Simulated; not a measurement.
# Br on Au(110): change of the work function, part 2 of 5

Aim: the work function of Au(110) at several coverages of Br (longbridge site), and the dipole that each adsorbate carries.

Plane-wave DFT, PBE, built-in PAW (the session's first sound run).

So far, work function, upper face (eV): step 2 (the clean slab) 4.99.

## (3) Adsorbate added, k-mesh 4×5×1, coverage 0.25 ML

System of this step: Br/Au(110). The cell holds 21 atoms: 20 Au and 1 Br. Its edges and angles: a = 8.160 Å, b = 5.770 Å, c = 25.684 Å, α = 90.0°, β = 90.0°, γ = 90.0°. Vacuum lies along c.

The clean slab as it ended is repeated in the plane and the adsorbate is set on one face; the cell's size fixes the coverage, and the k-mesh shrinks with it to keep the sampling density about even. Adsorbate and upper layers relax, since the dipole depends on the height.

Input file input.yaml:

```yaml
crystal:
  lattice:
    - [8.16, 0.0, 0.0]
    - [0.0, 5.7699913344, 0.0]
    - [0.0, 0.0, 25.6839229629]
  atoms:
    - { symbol: Au, position: [0.0, 0.0, 0.3504137593] }
    - { symbol: Au, position: [0.25, 0.25, 0.4065772136] }
    - { symbol: Au, position: [0.0, 0.0, 0.4665085224] }
    - { symbol: Au, position: [0.25, 0.25, 0.5282967679] }
    - { symbol: Au, position: [0.0, 0.0, 0.5814363947] }
    - { symbol: Au, position: [0.0, 0.5, 0.3504137593] }
    - { symbol: Au, position: [0.25, 0.75, 0.4065772136] }
    - { symbol: Au, position: [0.0, 0.5, 0.4665085224] }
    - { symbol: Au, position: [0.25, 0.75, 0.5282967679] }
    - { symbol: Au, position: [0.0, 0.5, 0.5814363947] }
    - { symbol: Au, position: [0.5, 0.0, 0.3504137593] }
    - { symbol: Au, position: [0.75, 0.25, 0.4065772136] }
    - { symbol: Au, position: [0.5, 0.0, 0.4665085224] }
    - { symbol: Au, position: [0.75, 0.25, 0.5282967679] }
    - { symbol: Au, position: [0.5, 0.0, 0.5814363947] }
    - { symbol: Au, position: [0.5, 0.5, 0.3504137593] }
    - { symbol: Au, position: [0.75, 0.75, 0.4065772136] }
    - { symbol: Au, position: [0.5, 0.5, 0.4665085224] }
    - { symbol: Au, position: [0.75, 0.75, 0.5282967679] }
    - { symbol: Au, position: [0.5, 0.5, 0.5814363947] }
    - { symbol: Br, position: [0.25, 0.0, 0.6495862407] }
kpoints:
  mp_grid: { grid: [4, 5, 1] }
hamiltonian:
  xc: pbe
scf:
  occupations: { method: fermi_dirac, width: 0.1 }
  convergence: { dr2_threshold: 1.0e-08 }
efield:
  axis: 3
  dipole_correction: true
  ramp_position: 0.97
  ramp_width: 0.06
relax:
  f_tol: 0.02
  max_steps: 60
  constraints: [{ sites: [0, 1, 5, 6, 10, 11, 15, 16] }]
output:
  bader: true
  dos: { projected: true, e_range: [-8, 4] }
  write_potential: true
  write_density: true
  volumetric_format: npy
  elf: true
```

Run with:

```bash
$ dft run input.yaml --threads 4 --pin off --max-ram 12288MiB --backend cpu --events-out ev --progress --plain --runs-dir out
```

Numbers of over 12 decimals in the logs are rounded to 6 here.

What it wrote:

```text
[...]
Crystal: 21 atoms, lattice volume = 1209.279 Å³
Basis set: ecut = 420 eV, 23641 PW (Γ), exchange–correlation on 120×80×360 points (8 copies of the dense FFT grid, shifted against one another)
Bands: 233, of which v1, the nominal top of the filled ones, is band 194 counted from 1 (193 counted from 0)
Symmetry: 4 space group operations
[...]
k-points: 9 of 20
[...]
SCF iter   1: F=—  HF=-265765.339376 eV  |F-HF|=—  |Δ(HF+E_count)|=         —  Δρ=2.12e-3  dr2=6.35e-1  ethr=1.77e-3  p=-0.165 e·Å  D=-2.47e-2 V/Å  ΔV_dip=0.63 eV  dr2_dipole=1.64e-1  V_vac-E_F(+/−)=5.17/4.54 eV  ⟨swp⟩=9.1  Hψ=9818  notcnv=0  defer=142
[...]
SCF iter   9: F=-265765.306893 eV  HF=-265765.306893 eV  |F-HF|=3.32e-8  |Δ(HF+E_count)|=   6.29e-8  Δρ=4.00e-7  dr2=2.24e-9  ethr=2.58e-12  p=-0.098 e·Å  D=-1.46e-2 V/Å  ΔV_dip=0.38 eV  dr2_dipole=1.51e-10  V_vac-E_F(+/−)=5.35/4.97 eV  ⟨swp⟩=20.3  Hψ=17753  notcnv=0
SCF 1 converged in 9 iterations: F = -265765.306893 eV  dr2 = 2.24e-9
[...]
relax step   1: F+E_penalty+E_count = -265765.30689303 eV  Δ(F+E_penalty+E_count) = +0.000e0 eV  max|allowed force component| = 4.777e-1 eV/Å  Δτ_max = 0.0000 Å  (9 SCF iters, accepted)
[...]
SCF iter   9: F=-265765.406184 eV  HF=-265765.406184 eV  |F-HF|=1.04e-8  |Δ(HF+E_count)|=   8.22e-8  Δρ=4.14e-7  dr2=3.32e-9  ethr=2.58e-12  p=-0.128 e·Å  D=-1.92e-2 V/Å  ΔV_dip=0.49 eV  dr2_dipole=2.24e-10  V_vac-E_F(+/−)=5.49/5.00 eV  ⟨swp⟩=17.1  Hψ=16045  notcnv=0
SCF 2 converged in 9 iterations: F = -265765.406184 eV  dr2 = 3.32e-9
relax step   2: F+E_penalty+E_count = -265765.40618446 eV  Δ(F+E_penalty+E_count) = -9.929e-2 eV  max|allowed force component| = 4.164e-1 eV/Å  Δτ_max = 0.1949 Å  (9 SCF iters, accepted)
SCF iter   1: F=—  HF=-265765.464693 eV  |F-HF|=—  |Δ(HF+E_count)|=         —  Δρ=1.54e-3  dr2=4.14e-2  ethr=7.71e-5  p=-0.128 e·Å  D=-1.92e-2 V/Å  ΔV_dip=0.49 eV  dr2_dipole=6.39e-3  V_vac-E_F(+/−)=5.49/5.00 eV  ⟨swp⟩=4.1  Hψ=5237  notcnv=0  defer=211
[...]
SCF iter   8: F=-265765.457111 eV  HF=-265765.457111 eV  |F-HF|=2.54e-8  |Δ(HF+E_count)|=   1.83e-7  Δρ=6.06e-7  dr2=6.31e-9  ethr=2.58e-12  p=-0.118 e·Å  D=-1.77e-2 V/Å  ΔV_dip=0.45 eV  dr2_dipole=5.95e-11  V_vac-E_F(+/−)=5.46/5.00 eV  ⟨swp⟩=16.0  Hψ=16205  notcnv=0
SCF 3 converged in 8 iterations: F = -265765.457111 eV  dr2 = 6.31e-9
relax step   3: F+E_penalty+E_count = -265765.45711100 eV  Δ(F+E_penalty+E_count) = -5.093e-2 eV  max|allowed force component| = 1.460e-1 eV/Å  Δτ_max = 0.0631 Å  (8 SCF iters, accepted)
[...]
relax step   4: F+E_penalty+E_count = -265765.47524080 eV  Δ(F+E_penalty+E_count) = -1.813e-2 eV  max|allowed force component| = 4.359e-2 eV/Å  Δτ_max = 0.0934 Å  (8 SCF iters, accepted)
SCF iter   1: F=—  HF=-265765.477717 eV  |F-HF|=—  |Δ(HF+E_count)|=         —  Δρ=3.88e-4  dr2=1.60e-3  ethr=6.95e-6  p=-0.098 e·Å  D=-1.46e-2 V/Å  ΔV_dip=0.37 eV  dr2_dipole=2.57e-5  V_vac-E_F(+/−)=5.40/5.02 eV  ⟨swp⟩=3.0  Hψ=3918  notcnv=0  defer=214
[...]
SCF iter   7: F=-265765.476490 eV  HF=-265765.476490 eV  |F-HF|=1.52e-8  |Δ(HF+E_count)|=   1.71e-8  Δρ=4.36e-7  dr2=2.42e-9  ethr=2.58e-12  p=-0.098 e·Å  D=-1.47e-2 V/Å  ΔV_dip=0.38 eV  dr2_dipole=5.48e-11  V_vac-E_F(+/−)=5.40/5.02 eV  ⟨swp⟩=12.9  Hψ=16609  notcnv=0
SCF 5 converged in 7 iterations: F = -265765.476490 eV  dr2 = 2.42e-9
relax step   5: F+E_penalty+E_count = -265765.47649023 eV  Δ(F+E_penalty+E_count) = -1.249e-3 eV  max|allowed force component| = 1.113e-2 eV/Å  Δτ_max = 0.0158 Å  (7 SCF iters, accepted)
NSCF: frozen V_eff on 9 k-points
[...]
SCF converged after 7 iterations
Free energy (F): -265765.476490 eV
[...]
Internal energy: -265765.269352 eV  (E = F + TS)
E sigma→0 (E₀):  -265765.372921 eV
Entropy (-TS):   -0.207138 eV (-9.864 meV/atom)
Fermi energy:    2.243748 eV
Dipole field:    D = -0.014735 V/Å  (p = -0.098474 e·Å, saw-weighted, corrected)
Work function:   Φ+ = 5.4005 eV   Φ− = 5.0220 eV
[...]
--- Forces (eV/Å), atoms counted from 1 ---
  atom   1  Au     0.00561780     0.00000000     0.28740216
  atom   2  Au     0.00000000    -0.04372686    -0.19220103
  atom   3  Au     0.00300849     0.00000000     0.00109958
  atom   4  Au     0.00000000    -0.00031456     0.00133846
  atom   5  Au    -0.00961944     0.00000000    -0.00471068
  atom   6  Au     0.03304423     0.00000000     0.17443703
  atom   7  Au     0.00000000     0.04372686    -0.19220103
  atom   8  Au    -0.00344113     0.00000000    -0.00043955
  atom   9  Au     0.00000000     0.00031456     0.00133846
  atom  10  Au     0.01113159     0.00000000    -0.00001550
  atom  11  Au    -0.00561780     0.00000000     0.28740216
  atom  12  Au     0.00000000    -0.04470655    -0.27252575
  atom  13  Au    -0.00300849     0.00000000     0.00109958
  atom  14  Au     0.00000000    -0.00460718     0.00219469
  atom  15  Au     0.00961944     0.00000000    -0.00471068
  atom  16  Au    -0.03304423     0.00000000     0.17443703
  atom  17  Au     0.00000000     0.04470655    -0.27252575
  atom  18  Au     0.00344113     0.00000000    -0.00043955
  atom  19  Au     0.00000000     0.00460718     0.00219469
  atom  20  Au    -0.01113159     0.00000000    -0.00001550
  atom  21  Br     0.00000000     0.00000000     0.00681296
  max |Σ_I F_I| component: 2.82e-5 eV/Å
--- Band table (eV; the first three rows and the last of 9) ---
  k-point 0: bands = [... 190 lower, 1.5054, 2.4106, 2.4200, 2.4935, 2.8866, 2.8908, 2.9591, 3.0811, ... 35 higher]
  k-point 1: bands = [... 190 lower, 1.1327, 1.1429, 1.7905, 1.9926, 2.3446, 2.8930, 2.9719, 3.1941, ... 35 higher]
  k-point 2: bands = [... 190 lower, 1.2576, 1.3478, 1.6025, 1.7370, 1.9620, 2.4021, 2.4722, 3.1665, ... 35 higher]
  k-point 8: bands = [... 190 lower, 0.8971, 1.3714, 2.0933, 2.2160, 2.8441, 2.9397, 3.4119, 3.4778, ... 35 higher]
--- Relaxed structure (5 steps of the walk, 5 accepted, 0 SCFs on fresh bases) ---
  F+E_penalty+E_count = -265765.47649023 eV   max|allowed force component| = 1.113e-2 eV/Å
  atoms:
    - { symbol: Au, position: [0.0, 0.0, 0.3504137593] }
    - { symbol: Au, position: [0.25, 0.25, 0.4065772136] }
    - { symbol: Au, position: [-0.00919869, 0.0, 0.469074] }
    - { symbol: Au, position: [0.25, 0.251777, 0.521400] }
    - { symbol: Au, position: [0.014037, 0.0, 0.586755] }
    - { symbol: Au, position: [0.0, 0.5, 0.3504137593] }
    - { symbol: Au, position: [0.25, 0.75, 0.4065772136] }
    - { symbol: Au, position: [-0.013230, 0.5, 0.467644] }
    - { symbol: Au, position: [0.25, 0.748223, 0.521400] }
    - { symbol: Au, position: [0.011693, 0.5, 0.580666] }
    - { symbol: Au, position: [0.5, 0.0, 0.3504137593] }
    - { symbol: Au, position: [0.750000, 0.25, 0.4065772136] }
    - { symbol: Au, position: [0.509199, 0.0, 0.469074] }
    - { symbol: Au, position: [0.750000, 0.243770, 0.536321] }
    - { symbol: Au, position: [0.485963, 0.0, 0.586755] }
    - { symbol: Au, position: [0.5, 0.5, 0.3504137593] }
    - { symbol: Au, position: [0.750000, 0.75, 0.4065772136] }
    - { symbol: Au, position: [0.513230, 0.5, 0.467644] }
    - { symbol: Au, position: [0.750000, 0.756230, 0.536321] }
    - { symbol: Au, position: [0.488307, 0.5, 0.580666] }
    - { symbol: Br, position: [0.25, 0.0, 0.657800] }
--- Bader charges: 21 sites ---
  site symbol  charge [e]  shift [e]
     0     Au     -0.0337     0.0000
     1     Au      0.0259     0.0000
     2     Au      0.0196     0.0000
     3     Au      0.0298     0.0000
     4     Au      0.0685     0.0003
     5     Au     -0.0416     0.0000
     6     Au      0.0259     0.0000
     7     Au      0.0335     0.0000
     8     Au      0.0298     0.0000
     9     Au      0.0017     0.0000
    10     Au     -0.0337     0.0000
    11     Au      0.0180     0.0000
    12     Au      0.0196     0.0000
    13     Au      0.0144     0.0000
    14     Au      0.0685     0.0003
    15     Au     -0.0416     0.0000
    16     Au      0.0180     0.0000
    17     Au      0.0335     0.0000
    18     Au      0.0144     0.0000
    19     Au      0.0017     0.0000
    20     Br     -0.2726     0.0006
  estimated error of the sums over rays = 3.4e-4 e
```

Run time: 8.8 min. Hardware: 4 threads of Arm Neoverse V1, shared host; peak memory 6.2 GiB; 34 min of CPU time.

This run has no spin polarisation although its electron count is odd.

The steps of the relaxation:

```tsv
step	energy less that of the first step (eV)	largest force component (eV/Å)
1	0.0000	0.4777
2	-0.0993	0.4164
3	-0.1502	0.1460
4	-0.1683	0.0436
5	-0.1696	0.0111
```

Forces are held to the 4 operations that the run works with; a distortion that breaks them can't arise in this run.

The atoms that moved most (Å):

```tsv
atom	dx	dy	dz	length
Br21	0.000	0.000	0.211	0.211
Au14	0.000	-0.036	0.206	0.209
Au19	0.000	0.036	0.206	0.209
Au15	-0.115	0.000	0.137	0.178
Au5	0.115	0.000	0.137	0.178
Au9	0.000	-0.010	-0.177	0.177
Au4	0.000	0.010	-0.177	0.177
Au18	0.108	0.000	0.029	0.112
```

Final coordinates:

```xyz
21
Lattice="8.1600 0.0000 0.0000 0.0000 5.7700 0.0000 0.0000 0.0000 25.6839" Properties=species:S:1:pos:R:3
Au    0.0000    0.0000    9.0000
Au    2.0400    1.4425   10.4425
Au   -0.0751    0.0000   12.0477
Au    2.0400    1.4528   13.3916
Au    0.1145    0.0000   15.0702
Au    0.0000    2.8850    9.0000
Au    2.0400    4.3275   10.4425
Au   -0.1080    2.8850   12.0109
Au    2.0400    4.3172   13.3916
Au    0.0954    2.8850   14.9138
Au    4.0800    0.0000    9.0000
Au    6.1200    1.4425   10.4425
Au    4.1551    0.0000   12.0477
Au    6.1200    1.4065   13.7748
Au    3.9655    0.0000   15.0702
Au    4.0800    2.8850    9.0000
Au    6.1200    4.3275   10.4425
Au    4.1880    2.8850   12.0109
Au    6.1200    4.3634   13.7748
Au    3.9846    2.8850   14.9138
Br    2.0400    0.0000   16.8949
```

Numbers from this step:

```yaml
energy_at_zero_smearing: -265765.3729 eV
work_function_upper_face: 5.401 eV
work_function_lower_face: 5.022 eV
dipole_along_the_normal: -0.09847 e·Å
step_between_the_vacuum_levels: 0.3785 eV
```

Running mean over 1.442 Å of the planar mean; the ramp of the sawtooth is left out. Table of electron's electrostatic potential energy less the Fermi level by z:

```tsv
z (Å)	electron's electrostatic potential energy less the Fermi level (eV)
3.0	5.02
3.5	5.02
4.0	5.02
4.5	5.02
5.0	5.02
5.5	5.02
6.0	5.00
6.5	4.95
7.0	4.75
7.5	3.83
8.0	0.731
8.5	-3.71
9.0	-7.05
9.5	-8.08
10.0	-8.26
10.5	-7.93
11.0	-7.36
11.5	-7.38
12.0	-7.91
12.5	-7.76
13.0	-7.56
13.5	-7.80
14.0	-8.44
14.5	-8.48
15.0	-7.41
15.5	-4.02
16.0	-0.350
16.5	1.67
17.0	2.30
17.5	3.39
18.0	4.63
18.5	5.24
19.0	5.37
19.5	5.39
20.0	5.40
20.5	5.40
21.0	5.40
21.5	5.40
22.0	5.40
22.5	5.40
```

The density of states has structure finer than the step of the table below, so its rows give means over 0.25 eV, whole bins alone (the curve runs from -8 to 1.98 eV). Peaks (eV: height): -4.630: 71.8, -4.480: 80.5, -3.880: 74.5, -3.610: 81.1, -3.040: 78.2, -2.170: 70.1, -2.020: 67.4.

Density of states against energy, zero at the Fermi level; means over each step:

```tsv
energy (eV)	density of states (states/eV a cell)
-7.75	2.43
-7.50	1.99
-7.25	2.25
-7.00	4.49
-6.75	8.07
-6.50	7.92
-6.25	19.7
-6.00	25.8
-5.75	35.5
-5.50	37.7
-5.25	31.4
-5.00	33.0
-4.75	53.0
-4.50	51.3
-4.25	38.3
-4.00	49.5
-3.75	53.6
-3.50	44.6
-3.25	44.1
-3.00	54.9
-2.75	47.2
-2.50	47.1
-2.25	57.9
-2.00	55.4
-1.75	44.7
-1.50	16.9
-1.25	8.68
-1.00	7.24
-0.75	6.52
-0.50	6.44
-0.25	6.44
0.00	5.95
0.25	6.56
0.50	8.72
0.75	4.53
1.00	8.67
1.25	7.71
1.50	6.74
1.75	6.27
```

Projected DOS per atom over height of the atomic layer and energy from the Fermi level. Layers: Au4 Au4 Au4 Au4 Au4 Br from below.

Ten even steps from '_' (0.01 states/eV) to '@' (3.64 states/eV), each cell a mean:
```
____________
____________
____________
____________
____________
__________..
________....
........::==
%%**++++**++
@@**==**%%::
%%++++++**::
##++**++##--
##++**++##::
++++**++**::
++%%++##**::
::++--++==..
::++++++::__
..--++==::__
__::::::____
__......____
____________
____________
```
Columns: height of the atomic layer (Å) from 9 to 16.9 (not evenly spaced); rows upwards: energy from the Fermi level (eV) from -7.96 to 1.95.

Valence density in the ca plane at fractional y = 0.000, with atoms of Au and Br within 0.2 Å of it. It is the smooth field of the valence electrons, not physical close to the nuclei.

Ten steps, logarithmic in the rise over the least value, from '0' (0 e/Å³) to '9' (14 e/Å³), each cell a mean:
```
47998522368997322478874100000000000000000000
35776321247875212356642100000000000000000000
12443211224543211223321000000000000000000000
01111111112221112211110000000000000000000000
00011122211111122211000000000000000000000000
00011122211111122211000000000000000000000000
00111122111111122211100000000000000000000000
11222211122322111222210000000000000000000000
24564311236664211234431000000000000000000000
36887421368986322468863100000000000000000000
48998522369997322589974200000000000000000000
47998522368986322589984210000000000000000000
35776321246764212478863211100000000000000000
12343211123332111245533333210000000000000000
01111111111111111122223444421000000000000000
00011122111111222111124433431000000000000000
00011122211111222111124423431000000000000000
00111122111111221111123444431000000000000000
12222211112222111233333344320000000000000000
24564311234543212357653222110000000000000000
36887421257875312579974211000000000000000000
48998522369997322589984200000000000000000000
```
Columns run along c (16.0 Å, from fractional 0.31 to 0.93 of the cell), rows up along a (8.2 Å). Atoms in or near the plane, at fractional coordinates: Au at (0.35, 0.00), Au at (0.47, 0.99), Au at (0.59, 0.01), Au at (0.35, 0.50), Au at (0.47, 0.51), Au at (0.59, 0.49), Br at (0.66, 0.25).

ELF in the ca plane at fractional y = 0.000, with atoms of Au and Br within 0.2 Å of it. It is the smooth field of the valence electrons, not physical close to the nuclei.

Ten even steps from '0' (0.00) to '9' (0.88), each cell a mean:
```
46776421356775322456654210000000000000000000
35555321245654222345543210000000000000000000
23333221223432222223332110000000000000000000
12222222222222222222211000000000000000000000
01111222211111222221100000000000000000000000
00111222211111222221100000000000000000000000
11112222211111222221110000000000000000000000
22332222222332222222222100000000000000000000
34554321234553222234433210000000000000000000
45665421246765322356654210000000000000000000
46786521357875322467764210000000000000000000
46776421256765322467764212211000000000000000
35555321235553212356642345542100000000000000
23333221223332212234423688875310000000000000
12222222111122221122237977997420000000000000
01111222211112222111158611798521000000000000
00111222211111222110159400698631000000000000
11112222211112222111148844898521000000000000
22332221122222221233325899986310000000000000
34554321224443212345532467754210000000000000
45665421245664222467753223321100000000000000
46786521356875322468764211000000000000000000
```
Columns run along c (16.0 Å, from fractional 0.31 to 0.93 of the cell), rows up along a (8.2 Å). Atoms in or near the plane, at fractional coordinates: Au at (0.35, 0.00), Au at (0.47, 0.99), Au at (0.59, 0.01), Au at (0.35, 0.50), Au at (0.47, 0.51), Au at (0.59, 0.49), Br at (0.66, 0.25).

Electrostatic potential energy in the ca plane at fractional y = 0.000, with atoms of Au and Br within 0.2 Å of it. With pseudopotentials it is smooth inside the atoms' cores, unlike the true potential.

Ten even steps from '0' (-48 eV) to '9' (8 eV), each cell a mean:
```
61000589730002798610027999999999999999999999
85214799862015899853368999999999999999999999
98778999987668999988889999999999999999999999
99999999999999999999999999999999999999999999
99999999999999999999999999999999999999999999
99999999999999998999999999999999999999999999
99999999999999999999999999999999999999999999
99888999998889999999999999999999999999999999
86446899874247899876679999999999999999999999
72001689840003899731137999999999999999999999
61000489720002798500016999999999999999999999
61000589840003798500006999999999999999999999
85214799874236899720037999999999999999999999
98778999998788999875578877899999999999999999
99999999999999999998888411589999999999999999
99999999999999999999996000079999999999999999
99999999999999999999995000069999999999999999
99999999999999999999997200289999999999999999
99888999999889999987788755799999999999999999
86446899986568999852258889999999999999999999
72001699851015898510016999999999999999999999
61000489730002798400006899999999999999999999
```
Columns run along c (16.0 Å, from fractional 0.31 to 0.93 of the cell; values clipped at the 3rd and 97th percentile), rows up along a (8.2 Å). Atoms in or near the plane, at fractional coordinates: Au at (0.35, 0.00), Au at (0.47, 0.99), Au at (0.59, 0.01), Au at (0.35, 0.50), Au at (0.47, 0.51), Au at (0.59, 0.49), Br at (0.66, 0.25).

The relaxation took 5 steps and lowered the energy by 0.17 eV; the largest force on the free atoms ends at 0.011 eV/Å.

By hand: a sheet of dipoles makes a step −p/(ε₀A) in the electron's potential. With e/ε₀ = 180.95 V·Å, p = -0.09847 e·Å and A = 47.08 Å², that is −180.95 × (-0.09847) / 47.08 = +0.378 eV, and the two vacuum levels of the run differ by +0.378 eV.

The covered face has 5.40 eV, +0.41 eV against the clean one; the bare back face has moved by +0.02 eV, a measure of how thin the slab is.

(Part 2 of 5 ends here.)

[Logs are printed without paths, hosts, clocks, repeated set-up lines and the standing remarks that a program may print on its own settings, such as how far it seeks lower states.]

[Hosts, paths, dates, database ids (printed as entryN), source tags and the programs' standing remarks are cut or masked in the printed files.]

[Maps of the electrostatic potential energy from the program leave out the sawtooth potential of an applied field or a dipole correction, so their vacuum need not be flat; planar profiles and work functions include it.]

[The density of states shown here was stored with 400 of the rows of the run's finer table, so its peaks can read low, often by over a quarter, or be missed, and its means over a window can be off by a tenth or more.]
